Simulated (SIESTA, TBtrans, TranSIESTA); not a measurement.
# Transport through 7 atomic layers of CdS(001), S-terminated, between Ag(100) leads (relaxed at zero bias, lead layers held), part 4 of 4

Aim: how much does the transmission of 7 atomic layers of CdS(001), S-terminated, between Ag(100) leads (relaxed at zero bias, lead layers held) hang on the level of theory, and what does each level cost? The current runs along the third cell vector; the first and last atoms are layers of the leads.

SIESTA 5.4.2, TranSIESTA 5.4.2 and TBtrans 5.4.2; PBE, numerical atomic orbitals (DZP), PseudoDojo norm-conserving files converted to PSML; other levels are named step by step (the session's first sound run).

So far, transmission at the Fermi level: step 5 (T(E) at 0 V) 0.00904; step 7 (case periodic cell) 0.00854; step 9 (case basis SZP, periodic cell) 0.00610.

### 10. Self-consistent junction, 0 V, case functional LDA, periodic cell

This step: LDA, numerical atomic orbitals (DZP), PseudoDojo norm-conserving files converted to PSML; periodic run of the junction (SIESTA 5.4.2).

Changed here: functional LDA, periodic cell. The functional moves the levels of the channel against the Fermi level. The electrode was run again at this level first.

Contents of DEV.fdf:

```
SystemLabel DEV
NumberOfAtoms 33
NumberOfSpecies 3
%block ChemicalSpeciesLabel
  1 47 Ag
  2 16 S
  3 48 Cd
%endblock ChemicalSpeciesLabel
LatticeConstant 1.0 Ang
%block LatticeVectors
  4.150000 0.000000 0.000000
  0.000000 4.150000 0.000000
  0.000000 0.000000 36.972316
%endblock LatticeVectors
AtomicCoordinatesFormat Ang
%block AtomicCoordinatesAndAtomicSpecies
  0.000000 0.000000 1.037500 1
  2.075000 2.075000 1.037500 1
  2.075000 0.000000 3.112500 1
  0.000000 2.075000 3.112500 1
  0.000000 0.000000 5.187500 1
  2.075000 2.075000 5.187500 1
  2.075000 0.000000 7.262500 1
  0.000000 2.075000 7.262500 1
  -0.000000 0.000000 9.308932 1
  2.075000 2.075000 9.309625 1
  2.075000 -0.000000 11.270826 1
  -0.000000 2.075000 11.455476 1
  -0.000000 -0.000000 13.049469 2
  2.075000 0.000000 14.558235 3
  2.075000 2.075000 16.003051 2
  -0.000000 2.075000 17.448059 3
  0.000000 0.000000 18.895066 2
  2.075000 -0.000000 20.338883 3
  2.075000 2.075000 21.847776 2
  2.075000 -0.000000 23.628191 1
  -0.000000 2.075000 23.445050 1
  0.000000 -0.000000 25.595413 1
  2.075000 2.075000 25.596238 1
  2.075000 0.000000 27.661625 1
  0.000000 2.075000 27.662085 1
  0.000000 0.000000 29.709816 1
  2.075000 2.075000 29.709816 1
  2.075000 0.000000 31.784816 1
  0.000000 2.075000 31.784816 1
  0.000000 0.000000 33.859816 1
  2.075000 2.075000 33.859816 1
  2.075000 0.000000 35.934816 1
  0.000000 2.075000 35.934816 1
%endblock AtomicCoordinatesAndAtomicSpecies
XC.Functional LDA
XC.Authors PW92
PAO.BasisSize DZP
PAO.EnergyShift 0.01 Ry
PAO.SplitNorm 0.15
Mesh.Cutoff 300 Ry
ElectronicTemperature 300 K
Spin non-polarized
MaxSCFIterations 200
SCF.MustConverge true
SCF.DM.Tolerance 0.0001
SCF.H.Tolerance 0.001 eV
SCF.Mixer.Method Pulay
SCF.Mixer.Weight 0.05
SCF.Mixer.History 10
WriteMullikenPop 1
%block kgrid.MonkhorstPack
  6 0 0 0.0
  0 6 0 0.0
  0 0 2 0.0
%endblock kgrid.MonkhorstPack
%block TS.Elecs
  Left
  Right
%endblock TS.Elecs
%block TS.Elec.Left
  HS ELEC.TSHS
  DM-init bulk
  chemical-potential Left
  semi-inf-direction -A3
  electrode-position 1
  bulk true
  Eta 0.0001 eV
  Out-of-core true
  tbt.Out-of-core false
%endblock TS.Elec.Left
%block TS.Elec.Right
  HS ELEC.TSHS
  DM-init bulk
  chemical-potential Right
  semi-inf-direction +A3
  electrode-position end -1
  bulk true
  Eta 0.0001 eV
  Out-of-core true
  tbt.Out-of-core false
%endblock TS.Elec.Right
%block TS.ChemPots
  Left
  Right
%endblock TS.ChemPots
%block TS.ChemPot.Left
  mu V/2
  contour.eq
    begin
      C-Left
      T-Left
    end
%endblock TS.ChemPot.Left
%block TS.Contour.C-Left
  part circle
  from -130.0 eV + V/2 to -10 kT + V/2
  points 40
  method g-legendre
%endblock TS.Contour.C-Left
%block TS.Contour.T-Left
  part tail
  from prev to inf
  points 10
  method g-fermi
%endblock TS.Contour.T-Left
%block TS.ChemPot.Right
  mu -V/2
  contour.eq
    begin
      C-Right
      T-Right
    end
%endblock TS.ChemPot.Right
%block TS.Contour.C-Right
  part circle
  from -130.0 eV - V/2 to -10 kT - V/2
  points 40
  method g-legendre
%endblock TS.Contour.C-Right
%block TS.Contour.T-Right
  part tail
  from prev to inf
  points 10
  method g-fermi
%endblock TS.Contour.T-Right
TS.Elecs.Neglect.Principal true
TS.Contours.Eq.Pole 2.5 eV
%block TS.Contours.nEq
  neq
%endblock TS.Contours.nEq
%block TS.Contour.nEq.neq
  part line
  from -|V|/2 - 5 kT to |V|/2 + 5 kT
  delta 0.02 eV
  method mid-rule
%endblock TS.Contour.nEq.neq
Diag.ParallelOverK true
SaveElectrostaticPotential true
DM.UseSaveDM true
SolutionMethod diagon
TS.HS.Save true
```

Launch:

```
> OMP_NUM_THREADS=1 mpirun -n 4 siesta DEV.fdf > lda.scf0.out
```

Log:

```text
[...]
initatomlists: Number of atoms, orbitals, and projectors:     33   603   594
siesta: k-grid: Number of k-points = 46
Attempting to read DM from file... Failed...
InitMesh: MESH = 48 x 48 x 400 = 921600
[...]
iscf     Eharris(eV)        E_KS(eV)     FreeEng(eV)     dDmax    Ef(eV) dHmax(eV)
[...]
scf:   23  -125130.561757  -125130.561758  -125130.584511  0.000175 -2.811760  0.001839
   scf:   24  -125130.561761  -125130.561759  -125130.584511  0.000068 -2.811728  0.001144
   scf:   25  -125130.561759  -125130.561759  -125130.584511  0.000019 -2.811778  0.001125
   scf:   26  -125130.561759  -125130.561759  -125130.584512  0.000033 -2.811736  0.000552
[...]
SCF Convergence by DM+H criterion
max |DM_out - DM_in|         :     0.0000327191
max |H_out - H_in|      (eV) :     0.0005517093
SCF cycle converged after 26 iterations
siesta:         Total = -125130.561759
siesta:         Fermi =      -2.811736
Job completed
```

The job ended after 5.8 min (4 MPI ranks of Arm Neoverse V2, shared host; peak memory 1.3 GiB).

Counted from each run's Fermi level, the end layer's on-site energies lie 0.023 eV from those of the bulk electrode, a small step on average.

### 11. Transmission at zero bias, case functional LDA, periodic cell

This step: LDA, numerical atomic orbitals (DZP), PseudoDojo norm-conserving files converted to PSML; Hamiltonian of the periodic cell between leads' self-energies (TBtrans 5.4.2).

Contents of TBT.fdf:

```
TS.Voltage 0 eV
TBT.HS DEV.TSHS
%block TBT.k
  12 0 0 0.0
  0 12 0 0.0
  0 0 1 0.0
%endblock TBT.k
%block TBT.Contour.line
  from -0.62 eV to 0.62 eV
  delta 0.04 eV
  method mid-rule
%endblock TBT.Contour.line
TBT.T.Bulk true
TBT.DOS.Gf true
TBT.T.Eig 0
TBT.Elecs.Eta 0.0001 eV
%include DEV.fdf
```

Launch:

```
> OMP_NUM_THREADS=1 mpirun -n 4 tbtrans TBT.fdf > lda.tbt0.out
```

Log:

```text
[set-up: chosen lines alone; mixer, timer, moment and ruler lines and repeats of a warning are left out throughout]
                           *  WELCOME TO TBtrans  *
reinit: Reading from file TBT.fdf
reinit: System Label: DEV
tbt: Number of transport k-points = 74
tbt: Electronic temperature (reference)             =  300.0000 K
tbt: No applied bias
tbt:           >> Electrodes <<
tbt: >> Left
tbt:   Chemical shift                               =    0.000000 eV
tbt:   Electronic temperature                       =  300.000000 K
[...]
tbt:   Electronic temperature                       =  300.000000 K
tbt:   Electrode self-energy imaginary Eta          =  0.1000E-03 eV
ts:              >> TBtrans contour <<
 Left principal cell is perfect!
 Right principal cell is perfect!
Region (17): [A]-device
  [ 9 -- 25 ]
  [ 1 -- 8 ]
  [ 9 -- 14 ]
  [ 26 -- 33 ]
  [ 19 -- 25 ]
Region (4): [TRI] device region
tbt: [memory] sum of electrode and sparse: 10.714 MB
tbt: Estimated file size of DEV.TBT.nc: 5.312 MB
[...]
Currents (ensure entire Fermi function window):
Left -> Right, V [V] / I [A]:  0.00000     V /  0.00000     A
Left -> Right, V [V] / P [W]:  0.00000     V /  0.00000     W
```

It took 4.1 min on 4 MPI ranks; peak memory 0.22 GiB.

One spin. Table of transmission by energy, zero at the Fermi level:

energy (eV), transmission and a bar from the least value:
```
   -0.600     0.0153 ######
   -0.560     0.0146 ####
   -0.520     0.0140 ###
   -0.480     0.0135 ###
   -0.440     0.0130 ##
   -0.400     0.0127 #
   -0.360     0.0124 #
   -0.320     0.0122 #
   -0.280     0.0120 
   -0.240     0.0119 
   -0.200     0.0118 
   -0.160     0.0118 
   -0.120     0.0119 
   -0.080     0.0120 
   -0.040     0.0121 
    0.000     0.0123 #
    0.040     0.0125 #
    0.080     0.0128 ##
    0.120     0.0132 ##
    0.160     0.0140 ###
    0.200     0.0147 #####
    0.240     0.0154 ######
    0.280     0.0163 #######
    0.320     0.0174 #########
    0.360     0.0187 ###########
    0.400     0.0200 #############
    0.440     0.0216 ################
    0.480     0.0234 ###################
    0.520     0.0254 ######################
    0.560     0.0277 ##########################
    0.600     0.0303 ##############################
```

The conductance is 0.0123 G0, 36 % over that of the case PBE, DZP. The thermopower is negative, since T(E) rises through the Fermi level. Per area that is a resistance of 0.180 Ω µm².

### 12. Self-consistent junction, 0 V (run 2)

This step: PBE, numerical atomic orbitals (DZP), PseudoDojo norm-conserving files converted to PSML; periodic run of the junction (SIESTA 5.4.2).

 The transverse mesh named in this case acts in the transmission step alone.

Edit DEV.fdf of step 10 so:

```diff
@@ -50,4 +50,4 @@
 %endblock AtomicCoordinatesAndAtomicSpecies
-XC.Functional LDA
-XC.Authors PW92
+XC.Functional GGA
+XC.Authors PBE
 PAO.BasisSize DZP
```

Launch:

```
> OMP_NUM_THREADS=1 mpirun -n 4 siesta DEV.fdf > dense.scf0.out
```

Log:

```text
[...]
initatomlists: Number of atoms, orbitals, and projectors:     33   603   594
siesta: k-grid: Number of k-points = 46
Attempting to read DM from file... Failed...
InitMesh: MESH = 48 x 48 x 400 = 921600
[...]
iscf     Eharris(eV)        E_KS(eV)     FreeEng(eV)     dDmax    Ef(eV) dHmax(eV)
[...]
scf:   22  -125157.235818  -125157.235830  -125157.258573  0.000599 -2.409114  0.002626
   scf:   23  -125157.235831  -125157.235830  -125157.258573  0.000047 -2.409216  0.002106
   scf:   24  -125157.235836  -125157.235833  -125157.258574  0.000058 -2.409180  0.001328
   scf:   25  -125157.235835  -125157.235834  -125157.258574  0.000027 -2.409148  0.000959
[...]
SCF Convergence by DM+H criterion
max |DM_out - DM_in|         :     0.0000268498
max |H_out - H_in|      (eV) :     0.0009591584
SCF cycle converged after 25 iterations
siesta:         Total = -125157.235834
siesta:         Fermi =      -2.409148
Job completed
```

Run time: 6.2 min. Hardware: 4 MPI ranks; peak memory 1.3 GiB.

Counted from each run's Fermi level, the end layer's on-site energies lie 0.021 eV from those of the bulk electrode, a small step on average.

### 13. T(E) at 0 V (run 2)

This step: PBE, numerical atomic orbitals (DZP), PseudoDojo norm-conserving files converted to PSML; Hamiltonian of the periodic cell between leads' self-energies (TBtrans 5.4.2).

Edit TBT.fdf of step 11 so:

```diff
@@ -3,4 +3,4 @@
 %block TBT.k
-  12 0 0 0.0
-  0 12 0 0.0
+  24 0 0 0.0
+  0 24 0 0.0
   0 0 1 0.0
```

Launch:

```
> OMP_NUM_THREADS=1 mpirun -n 4 tbtrans TBT.fdf > dense.tbt0.out
```

Log:

```text
[set-up: chosen lines alone; mixer, timer, moment and ruler lines and repeats of a warning are left out throughout]
                           *  WELCOME TO TBtrans  *
reinit: Reading from file TBT.fdf
reinit: System Label: DEV
tbt: Number of transport k-points = 290
tbt: Electronic temperature (reference)             =  300.0000 K
tbt: No applied bias
tbt:           >> Electrodes <<
tbt: >> Left
tbt:   Chemical shift                               =    0.000000 eV
tbt:   Electronic temperature                       =  300.000000 K
[...]
tbt:   Electronic temperature                       =  300.000000 K
tbt:   Electrode self-energy imaginary Eta          =  0.1000E-03 eV
ts:              >> TBtrans contour <<
 Left principal cell is perfect!
 Right principal cell is perfect!
Region (17): [A]-device
  [ 9 -- 25 ]
  [ 1 -- 8 ]
  [ 9 -- 14 ]
  [ 26 -- 33 ]
  [ 19 -- 25 ]
Region (4): [TRI] device region
tbt: [memory] sum of electrode and sparse: 11.210 MB
tbt: Estimated file size of DEV.TBT.nc: 20.798 MB
[...]
Currents (ensure entire Fermi function window):
Left -> Right, V [V] / I [A]:  0.00000     V /  0.00000     A
Left -> Right, V [V] / P [W]:  0.00000     V /  0.00000     W
```

It took 15 min on 4 MPI ranks; peak memory 0.23 GiB.

One spin. Table of transmission by energy, zero at the Fermi level:

energy (eV), transmission and a bar from the least value:
```
   -0.600     0.0103 #####
   -0.560     0.0099 ####
   -0.480     0.0092 ##
   -0.440     0.0089 ##
   -0.360     0.0086 #
   -0.320     0.0084 
   -0.240     0.0083 
   -0.200     0.0083 
   -0.160     0.0083 
   -0.080     0.0084 
   -0.040     0.0085 #
    0.000     0.0086 #
    0.040     0.0088 #
    0.080     0.0090 ##
    0.160     0.0096 ####
    0.200     0.0100 #####
    0.240     0.0105 ######
    0.320     0.0118 #########
    0.360     0.0125 ###########
    0.440     0.0142 ################
    0.480     0.0153 ###################
    0.560     0.0180 ##########################
    0.600     0.0197 ##############################
```

The conductance is 0.00867 G0, 4.4 % under that of the case PBE, DZP. The thermopower is negative, since T(E) rises through the Fermi level. Per area that is a resistance of 0.256 Ω µm².

### 14. Levels compared

This step: transmission of one junction over levels of basis, functional and code, with cost (SIESTA post-processed).

The levels are set side by side. They share one geometry, unless a row names other leads, so they differ by the settings that each row names.

Times from shared hosts. Ladder, by row:

```
                                 level  program  T at E_F, sum over listed spins  conductance (G0)  r.m.s. of T(E) from the first row  core-minutes, all zero-bias steps
                              PBE, DZP  TBtrans                         0.009036          0.009069                                  0                              56.26
                         periodic cell  TBtrans                         0.008536          0.008564                           0.001487                              39.53
              basis SZP, periodic cell  TBtrans                         0.006102          0.006118                           0.005276                               14.4
         functional LDA, periodic cell  TBtrans                          0.01228           0.01233                           0.004283                              41.03
periodic cell, transverse k mesh 24×24  TBtrans                         0.008637          0.008666                           0.001596                              88.61
```

1e-10 stands for smaller values and for energies where a level's lead has no channel. Transmission against energy, zero at the Fermi level:

```
energy (eV)  PBE, DZP  periodic cell  basis SZP, periodic cell  functional LDA, periodic cell  periodic cell, transverse k mesh …
     -0.600   0.00955         0.0104                   0.00814                         0.0153                              0.0103
     -0.560   0.00923        0.00996                   0.00778                         0.0146                             0.00991
     -0.520   0.00896        0.00959                   0.00747                         0.0140                             0.00953
     -0.440   0.00857        0.00900                   0.00696                         0.0130                             0.00895
     -0.400   0.00843        0.00878                   0.00676                         0.0127                             0.00873
     -0.360   0.00834        0.00860                   0.00659                         0.0124                             0.00857
     -0.320   0.00828        0.00846                   0.00645                         0.0122                             0.00844
     -0.280   0.00825        0.00835                   0.00633                         0.0120                             0.00835
     -0.200   0.00830        0.00824                   0.00616                         0.0118                             0.00827
     -0.160   0.00837        0.00824                   0.00611                         0.0118                             0.00828
     -0.120   0.00848        0.00826                   0.00608                         0.0119                             0.00832
     -0.080   0.00863        0.00832                   0.00607                         0.0120                             0.00839
     -0.040   0.00881        0.00841                   0.00607                         0.0121                             0.00850
      0.000   0.00904        0.00854                   0.00610                         0.0123                             0.00864
      0.040   0.00930        0.00870                   0.00615                         0.0125                             0.00882
      0.080   0.00962        0.00890                   0.00622                         0.0128                             0.00903
      0.120   0.00999        0.00914                   0.00631                         0.0132                             0.00930
      0.160    0.0104        0.00944                   0.00642                         0.0140                             0.00961
      0.200    0.0111        0.00997                   0.00657                         0.0147                              0.0100
      0.280    0.0125         0.0111                   0.00715                         0.0163                              0.0111
      0.320    0.0133         0.0117                   0.00745                         0.0174                              0.0118
      0.360    0.0143         0.0125                   0.00778                         0.0187                              0.0125
      0.400    0.0155         0.0134                   0.00824                         0.0200                              0.0133
      0.440    0.0168         0.0145                   0.00871                         0.0216                              0.0142
      0.520    0.0199         0.0169                   0.00981                         0.0254                              0.0166
      0.560    0.0218         0.0184                    0.0105                         0.0277                              0.0180
      0.600    0.0240         0.0201                    0.0112                         0.0303                              0.0197
```

### 15. What came out

```
conductance, PBE, DZP                                                                : 0.00907 G₀
conductance, periodic cell                                                           : 0.00856 G₀
conductance, basis SZP, periodic cell                                                : 0.00612 G₀
conductance, functional LDA, periodic cell                                           : 0.0123 G₀
conductance, periodic cell, transverse k mesh 24×24                                  : 0.00867 G₀
largest force component left on a free atom in the relaxation shown, at its settings : 0.0673 eV/Å
```

The conductance is 0.00907 G0 by PBE, DZP and spans 0.00612 (basis SZP, periodic cell) to 0.0123 G0 (functional LDA, periodic cell) over the 5 levels of the ladder counted here; side tests aren't counted. So the choice decides the result. In the case PBE, DZP the junction passes 0.49 % of what the lead's channels allow. Among rungs that give a conductance the cost spans 14 to 89 core-minutes on shared hosts, where costs within about 30 % count as alike and the number of cycles enters too; among the ladder's rungs the cheapest within 10 % of the conductance by PBE, DZP is periodic cell, a match at the Fermi level that need not hold over the whole curve. T(E) is not on one transverse mesh throughout (12×12 and 24×24), so differences between cases hold the meshes' errors too. TranSIESTA warns that the electrodes have fewer than the 20 k-points along the current that it recommends. The first level has open boundaries; rungs on a periodic cell are best compared with each other, since against an open run the change of boundary enters too. The barrier is strained to the lead's lattice, with one termination and registry; semilocal functionals give it too small a gap. Of the session's 17 records, 4 are not shown: repeated electrode runs and relaxations, cycles of the same form as earlier ones, some side tests of settings, or summaries that rest on unsound runs.

[Logs are printed without paths, hosts, clocks, repeated set-up lines and the standing remarks that a program may print on its own settings, such as how far it seeks lower states.]

[Hosts, paths, dates, database ids (printed as entryN), source tags and the programs' standing remarks are cut or masked in the printed files.]

[The hand estimate by Mott's formula is printed only where it lies within 25 % of the full integral.]
